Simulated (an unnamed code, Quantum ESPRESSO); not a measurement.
# W2CS2 MXene, 1 layer against a metal electrode, part 2 of 6

Aim: potential against charge for W2CS2 MXene, 1 layer facing a metal electrode, and the capacitance that follows.

Quantum ESPRESSO 7.5; plane-wave DFT, PBE, GBRV ultrasoft pseudopotentials; geometry by the unnamed code with PAW datasets.

So far: The starting structure; Geometry from the unnamed code.

### 3. SCF with pw.x: charge -0.0254 e

ESM with bc3 puts vacuum below and a metal electrode at the cell's upper end, z = c/2, which holds the counter charge and sets the zero of potential. tot_charge counts missing electrons, so a negative value adds electrons. The energies and forces that the log prints for charged cells are not used here.

Level of this step: plane-wave DFT, PBE, GBRV ultrasoft pseudopotentials (Quantum ESPRESSO 7.5).

q0.in

```
&control
  prefix = 'q0'
  outdir = './out'
  pseudo_dir = './pseudo'
  calculation = 'scf'
  tprnfor = .true.
/
&system
  ibrav = 0
  nat = 5
  ntyp = 3
  ecutwfc = 40
  ecutrho = 200
  occupations = 'smearing'
  smearing = 'fd'
  degauss = 0.004
  assume_isolated = 'esm'
  esm_bc = 'bc3'
  tot_charge = -0.0254
/
&electrons
  conv_thr = 1e-08
  mixing_beta = 0.4
  electron_maxstep = 120
  mixing_mode = 'local-TF'
/
ATOMIC_SPECIES
  S   32.0600  s_pbe_v1.4.uspp.F.UPF
  W   183.8400  w_pbe_v1.2.uspp.F.UPF
  C   12.0110  c_pbe_v1.2.uspp.F.UPF
CELL_PARAMETERS angstrom
  3.27140996754479 0.00000000000000 0.00000000000000
  -1.63570498377240 2.83312413808742 0.00000000000000
  0.00000000000000 0.00000000000000 21.95008489890000
ATOMIC_POSITIONS crystal
  S   0.333333333333 0.666666666667 -0.076652669778
  W   0.666666666667 0.333333333333 -0.002982244290
  C   0.000000000000 -0.000000000000 0.045557912899
  W   0.333333333333 0.666666666667 0.094098064409
  S   0.666666666667 0.333333333333 0.167768490478
K_POINTS automatic
  24 24 1 0 0 0
```

Started as:

```bash
$ OMP_NUM_THREADS=1 mpirun -n 4 pw.x -nk 4 -in q0.in > q0.out
```

The program printed:

```text
Program PWSCF v.7.5 starts
[citation notice left out]

     Parallel version (MPI & OpenMP), running on       4 processor cores
     Number of MPI processes:                 4
     Threads/MPI process:                     1

     MPI processes distributed on     1 nodes
[...]
Current dimensions of program PWSCF are:
     Max number of different atomic species (ntypx) = 10
     Max number of k-points (npk) =  40000
     Max angular momentum in pseudopotentials (lmaxx) =  4
     Message from routine setup:
     using ibrav=0 with symmetry is DISCOURAGED, use correct ibrav instead

     K-points division:     npool     =       4
     Subspace diagonalization in iterative solution of the eigenvalue problem:
     a serial algorithm will be used

     G-vector sticks info
     --------------------
     sticks:   dense  smooth     PW     G-vecs:    dense   smooth      PW
     Sum         517     421    121                65467    46979    7857

     Using Slab Decomposition

     bravais-lattice index     =            0
     lattice parameter (alat)  =       6.1821  a.u.
     unit-cell volume          =    1372.8825 (a.u.)^3
     number of atoms/cell      =            5
     number of atomic types    =            3
     number of electrons       =        44.03
     number of Kohn-Sham states=           26
     kinetic-energy cutoff     =      40.0000  Ry
     charge density cutoff     =     200.0000  Ry
     scf convergence threshold =      1.0E-08
     mixing beta               =       0.4000
     number of iterations used =            8  local-TF  mixing
     Exchange-correlation= SLA  PW   PBE  PBE
                           (   1   4   3   4   0   0   0)

     Effective Screening Medium Method
     =================================
     Boundary Conditions: Vacuum-Slab-Metal
     total charge in unit cell        =  -0.0254
     grid points for fit at edges     =        4

     celldm(1)=   6.182069  celldm(2)=   0.000000  celldm(3)=   0.000000
     celldm(4)=   0.000000  celldm(5)=   0.000000  celldm(6)=   0.000000

     crystal axes: (cart. coord. in units of alat)
               a(1) = (   1.000000   0.000000   0.000000 )
               a(2) = (  -0.500000   0.866025   0.000000 )
               a(3) = (   0.000000   0.000000   6.709671 )

     reciprocal axes: (cart. coord. in units 2 pi/alat)
               b(1) = (  1.000000  0.577350 -0.000000 )
               b(2) = (  0.000000  1.154701  0.000000 )
               b(3) = (  0.000000 -0.000000  0.149039 )

     PseudoPot. # 1 for S  read from file:
     ./pseudo/s_pbe_v1.4.uspp.F.UPF
     Pseudo is Ultrasoft + core correction, Zval =  6.0
     Generated by new atomic code, or converted to UPF format
     Using radial grid of  907 points,  6 beta functions with:
                l(1) =   0
                l(2) =   0
                l(3) =   1
                l(4) =   1
                l(5) =   2
                l(6) =   2
     Q(r) pseudized with  8 coefficients,  rinner =    1.300   1.300   1.300
                                                       1.300   1.300

     PseudoPot. # 2 for W  read from file:
     ./pseudo/w_pbe_v1.2.uspp.F.UPF
     Pseudo is Ultrasoft + core correction, Zval = 14.0
     Generated by new atomic code, or converted to UPF format
     Using radial grid of  923 points,  8 beta functions with:
                l(1) =   0
                l(2) =   0
                l(3) =   0
                l(4) =   1
                l(5) =   1
                l(6) =   2
                l(7) =   2
                l(8) =   3
     Q(r) pseudized with  6 coefficients,  rinner =    1.350   1.350   1.350
                                                       1.350   1.350   1.350
                                                       1.350

     PseudoPot. # 3 for C  read from file:
     ./pseudo/c_pbe_v1.2.uspp.F.UPF
     Pseudo is Ultrasoft + core correction, Zval =  4.0
     Generated by new atomic code, or converted to UPF format
     Using radial grid of  721 points,  4 beta functions with:
                l(1) =   0
                l(2) =   0
                l(3) =   1
                l(4) =   1
     Q(r) pseudized with  8 coefficients,  rinner =    1.100   1.100   1.100

     atomic species   valence    mass     pseudopotential
     S                 6.00    32.06000     S ( 1.00)
     W                14.00   183.84000     W ( 1.00)
     C                 4.00    12.01100     C ( 1.00)

      6 Sym. Ops. (no inversion) found

   Cartesian axes

     site n.     atom                  positions (alat units)
         1        S      tau(   1) = (  -0.0000000   0.5773503  -0.5143142  )
         2        W      tau(   2) = (   0.5000000   0.2886751  -0.0200099  )
         3        C      tau(   3) = (   0.0000000   0.0000000   0.3056786  )
         4        W      tau(   4) = (  -0.0000000   0.5773503   0.6313671  )
         5        S      tau(   5) = (   0.5000000   0.2886751   1.1256714  )

     number of k points=    61  Fermi-Dirac smearing, width (Ry)=  0.0040
                       cart. coord. in units 2pi/alat
        k(    1) = (   0.0000000   0.0000000   0.0000000), wk =   0.0034722
        k(    2) = (   0.0000000   0.0481125   0.0000000), wk =   0.0208333
        k(    3) = (   0.0000000   0.0962250   0.0000000), wk =   0.0208333
        k(    4) = (   0.0000000   0.1443376   0.0000000), wk =   0.0208333
        k(    5) = (   0.0000000   0.1924501   0.0000000), wk =   0.0208333
        k(    6) = (   0.0000000   0.2405626   0.0000000), wk =   0.0208333
        k(    7) = (   0.0000000   0.2886751   0.0000000), wk =   0.0208333
        k(    8) = (   0.0000000   0.3367877   0.0000000), wk =   0.0208333
        k(    9) = (   0.0000000   0.3849002   0.0000000), wk =   0.0208333
        k(   10) = (   0.0000000   0.4330127   0.0000000), wk =   0.0208333
[...]
k(   61) = (   0.3333333   0.5773503   0.0000000), wk =   0.0069444

     Dense  grid:    65467 G-vectors     FFT dimensions: (  27,  27, 192)

     Smooth grid:    46979 G-vectors     FFT dimensions: (  25,  25, 180)

     Initial potential from superposition of free atoms

     starting charge      43.7992, renormalised to      44.0254

     negative rho (up, down):  1.283E-01 0.000E+00
     Starting wfcs are   38 randomized atomic wfcs

     Self-consistent Calculation

[...]
c_bands:  1 eigenvalues not converged
[...]
negative rho (up, down):  1.361E-01 0.000E+00

[...]
total energy              =    -378.06992770 Ry
     estimated scf accuracy    <       0.03233250 Ry

     iteration #  8     ecut=    40.00 Ry     beta= 0.40
[...]
negative rho (up, down):  1.343E-01 0.000E+00

[...]
total energy              =    -378.06783483 Ry
     estimated scf accuracy    <       0.01706230 Ry

     iteration #  9     ecut=    40.00 Ry     beta= 0.40
[...]
negative rho (up, down):  1.335E-01 0.000E+00

[...]
total energy              =    -378.07107187 Ry
     estimated scf accuracy    <       0.00584424 Ry

     iteration # 10     ecut=    40.00 Ry     beta= 0.40
[...]
c_bands:  1 eigenvalues not converged
[...]
negative rho (up, down):  1.329E-01 0.000E+00

[...]
total energy              =    -378.07260415 Ry
     estimated scf accuracy    <       0.00615357 Ry

     iteration # 11     ecut=    40.00 Ry     beta= 0.40
[...]
negative rho (up, down):  1.333E-01 0.000E+00

[...]
total energy              =    -378.07141158 Ry
     estimated scf accuracy    <       0.00604880 Ry

     iteration # 12     ecut=    40.00 Ry     beta= 0.40
[...]
negative rho (up, down):  1.331E-01 0.000E+00

[...]
total energy              =    -378.07163901 Ry
     estimated scf accuracy    <       0.00217056 Ry

     iteration # 13     ecut=    40.00 Ry     beta= 0.40
[...]
c_bands:  1 eigenvalues not converged
[...]
negative rho (up, down):  1.335E-01 0.000E+00

[...]
total energy              =    -378.07329774 Ry
     estimated scf accuracy    <       0.00146460 Ry

     iteration # 14     ecut=    40.00 Ry     beta= 0.40
[...]
negative rho (up, down):  1.333E-01 0.000E+00

[...]
total energy              =    -378.07360834 Ry
     estimated scf accuracy    <       0.00139519 Ry

[...]
iteration # 28     ecut=    40.00 Ry     beta= 0.40
[...]
c_bands:  1 eigenvalues not converged
     c_bands:  2 eigenvalues not converged
     c_bands:  1 eigenvalues not converged
[...]
negative rho (up, down):  1.341E-01 0.000E+00

[...]
total energy              =    -378.07267639 Ry
     estimated scf accuracy    <       0.00000029 Ry

     iteration # 29     ecut=    40.00 Ry     beta= 0.40
[...]
negative rho (up, down):  1.341E-01 0.000E+00

[...]
total energy              =    -378.07267673 Ry
     estimated scf accuracy    <       0.00000031 Ry

     iteration # 30     ecut=    40.00 Ry     beta= 0.40
[...]
negative rho (up, down):  1.341E-01 0.000E+00

[...]
total energy              =    -378.07266586 Ry
     estimated scf accuracy    <       0.00000026 Ry

     iteration # 31     ecut=    40.00 Ry     beta= 0.40
[...]
c_bands:  1 eigenvalues not converged
[...]
negative rho (up, down):  1.341E-01 0.000E+00

[...]
total energy              =    -378.07266560 Ry
     estimated scf accuracy    <       0.00000022 Ry

     iteration # 32     ecut=    40.00 Ry     beta= 0.40
[...]
negative rho (up, down):  1.341E-01 0.000E+00

[...]
total energy              =    -378.07266529 Ry
     estimated scf accuracy    <       0.00000010 Ry

     iteration # 33     ecut=    40.00 Ry     beta= 0.40
[...]
negative rho (up, down):  1.341E-01 0.000E+00

[...]
total energy              =    -378.07266273 Ry
     estimated scf accuracy    <       0.00000001 Ry

     iteration # 34     ecut=    40.00 Ry     beta= 0.40
[...]
negative rho (up, down):  1.341E-01 0.000E+00

[...]
total energy              =    -378.07266169 Ry
     estimated scf accuracy    <       0.00000001 Ry

     iteration # 35     ecut=    40.00 Ry     beta= 0.40
[...]
negative rho (up, down):  1.341E-01 0.000E+00

[...]
End of self-consistent calculation

          k = 0.0000 0.0000 0.0000 (  5879 PWs)   bands (ev):

   -77.2265 -77.1698 -41.7253 -41.3776 -41.3776 -41.2559 -41.2559 -41.2086
   -17.3035 -16.3391 -14.5710 -10.1060  -8.5074  -8.5074  -6.1434  -5.0330
    -5.0330  -4.6371  -4.4789  -4.4789  -2.9515  -2.6598  -2.6598  -1.2041
    -1.2040  -0.8567

          k = 0.0000 0.0481 0.0000 (  5891 PWs)   bands (ev):

   -77.2261 -77.1698 -41.7238 -41.3855 -41.3799 -41.2592 -41.2561 -41.2068
   -17.2704 -16.3199 -14.5748 -10.0681  -8.5509  -8.4894  -6.0858  -5.2042
    -5.0090  -4.7367  -4.5424  -4.3837  -3.1477  -2.6383  -2.5218  -1.1979
    -1.1612  -0.7425

          k = 0.0000 0.0962 0.0000 (  5875 PWs)   bands (ev):

   -77.2248 -77.1699 -41.7203 -41.4068 -41.3861 -41.2679 -41.2560 -41.2023
   -17.1724 -16.2634 -14.5867  -9.9562  -8.6594  -8.4376  -5.9441  -5.5714
    -4.9498  -4.9411  -4.7001  -4.2997  -3.4746  -2.6055  -2.3448  -1.1779
    -1.0222  -0.4533

          k = 0.0000 0.1443 0.0000 (  5843 PWs)   bands (ev):

   -77.2229 -77.1700 -41.7150 -41.4377 -41.3956 -41.2819 -41.2561 -41.1975
   -17.0132 -16.1724 -14.6067  -9.7772  -8.7876  -8.3588  -6.0131  -5.7924
    -5.2351  -4.9239  -4.8074  -4.3124  -3.8194  -2.6025  -2.1889  -1.1261
    -0.7813  -0.3592

          k = 0.0000 0.1925 0.0000 (  5843 PWs)   bands (ev):

   -77.2203 -77.1703 -41.7090 -41.4751 -41.4077 -41.2993 -41.2569 -41.1949
   -16.7989 -16.0520 -14.6341  -9.5518  -8.8887  -8.2646  -6.4577  -5.8527
    -5.4311  -5.1019  -4.6862  -4.4104  -4.1443  -2.6222  -2.0509  -1.0294
    -0.4852  -0.4659

          k = 0.0000 0.2406 0.0000 (  5865 PWs)   bands (ev):

   -77.2171 -77.1707 -41.7035 -41.5164 -41.4212 -41.3176 -41.2585 -41.1954
   -16.5392 -15.9093 -14.6652  -9.3557  -8.8866  -8.1705  -6.8803  -6.2097
    -5.4731  -5.2484  -4.5669  -4.5512  -4.4070  -2.6263  -1.9300  -0.8983
    -0.5493  -0.1270

[...]
the Fermi energy is    -1.9702 ev

!    total energy              =    -378.07266207 Ry
     estimated scf accuracy    <          8.5E-09 Ry
     smearing contrib. (-TS)   =      -0.00122908 Ry
     internal energy E=F+TS    =    -378.07143299 Ry

     The total energy is F=E-TS. E is the sum of the following terms:
     one-electron contribution =  -25039.08364818 Ry
     hartree contribution      =   12512.96872633 Ry
     xc contribution           =    -103.05043320 Ry
     ewald contribution        =   12251.09392206 Ry

     convergence has been achieved in  35 iterations

     negative rho (up, down):  1.341E-01 0.000E+00

     Forces acting on atoms (cartesian axes, Ry/au):

     atom    1 type  1   force =     0.00000000   -0.00000000    0.00005040
     atom    2 type  2   force =     0.00000000    0.00000000    0.00206931
     atom    3 type  3   force =     0.00000000    0.00000000    0.00065462
     atom    4 type  2   force =     0.00000000    0.00000000   -0.00354547
     atom    5 type  1   force =     0.00000000   -0.00000000    0.00126087

     Total force =     0.004344     Total SCF correction =     0.000389

[...]
=------------------------------------------------------------------------------=
   JOB DONE.
=------------------------------------------------------------------------------=
[...]
```

Hardware: 4 MPI ranks of Arm Neoverse V2, shared host.

This step gave:

```
Fermi energy                                                   : -1.970 eV
vacuum line at the lower end of the cell, over the Fermi level : 5.090 eV
slope of the potential above                                   : -0.4954 eV/Å
vacuum line at the upper end of the cell, over the Fermi level : 1.970 eV
```

The potential energy, planar mean oscillates, so the rows of the table below give means over windows of 0.5 Å about each position, cut where the curve ends. Its maxima inside the range that stand out by 2 % of the span (Å: eV): -1.03: -6.07, 0.46: -11.4, 1.49: -11.3, 2.97: -5.99, 5.49: 4.50. Its minima: -1.60: -12.9, 0.00: -12.8, 1.03: -12.4, 2.06: -12.8, 3.66: -13.1.

Electrostatic potential energy of an electron; zero at the Fermi level. Table of potential energy, planar mean by z; means over each step:

z (Å), potential energy, planar mean (eV) and a bar from the least value:
```
    -10.5        5.1 ##############################
    -10.0        5.1 ##############################
     -9.5        5.1 ##############################
     -9.0        5.1 ##############################
     -8.5        5.1 ##############################
     -8.0        5.1 ##############################
     -7.5        5.1 ##############################
     -7.0        5.1 ##############################
     -6.5        5.1 ##############################
     -6.0        5.1 ##############################
     -5.5        5.1 ##############################
     -5.0        5.1 ##############################
     -4.5        5.1 ##############################
     -4.0        5.1 ##############################
     -3.5        4.9 ##############################
     -3.0        4.3 #############################
     -2.5        1.0 #######################
     -2.0       -8.3 #######
     -1.5      -11.6 ##
     -1.0       -6.8 ##########
     -0.5       -9.9 ####
      0.0      -12.5 
      0.5      -11.6 ##
      1.0      -12.2 #
      1.5      -11.6 ##
      2.0      -12.5 
      2.5      -10.0 ####
      3.0       -6.8 ##########
      3.5      -11.6 ##
      4.0       -8.4 #######
      4.5        1.0 #######################
      5.0        4.0 ############################
      5.5        4.5 #############################
      6.0        4.4 #############################
      6.5        4.2 ############################
      7.0        3.9 ############################
      7.5        3.7 ############################
      8.0        3.4 ###########################
      8.5        3.2 ###########################
      9.0        3.0 ##########################
      9.5        2.7 ##########################
     10.0        2.5 ##########################
     10.5        2.2 #########################
```

The run needed 35 iterations to bring the estimated error under 1e-08 Ry.

Inside the slab this potential holds the local part of the pseudopotentials, which can be repulsive at the nuclei; only its value in the vacuum has a meaning of its own.

Gauss's law asks for a slope of 180.95 q/A = -0.496 eV/Å in the gap; the run gives -0.495.

(Continued in part 3 of 6.)

[Logs are printed without paths, hosts, clocks, repeated set-up lines and the standing remarks that a program may print on its own settings, such as how far it seeks lower states.]

[Hosts, paths, dates, database ids (printed as entryN), source tags and the programs' standing remarks are cut or masked in the printed files.]

[Maps of the electrostatic potential energy from the unnamed code leave out the sawtooth potential of an applied field or a dipole correction, so their vacuum need not be flat; planar profiles and work functions include it.]
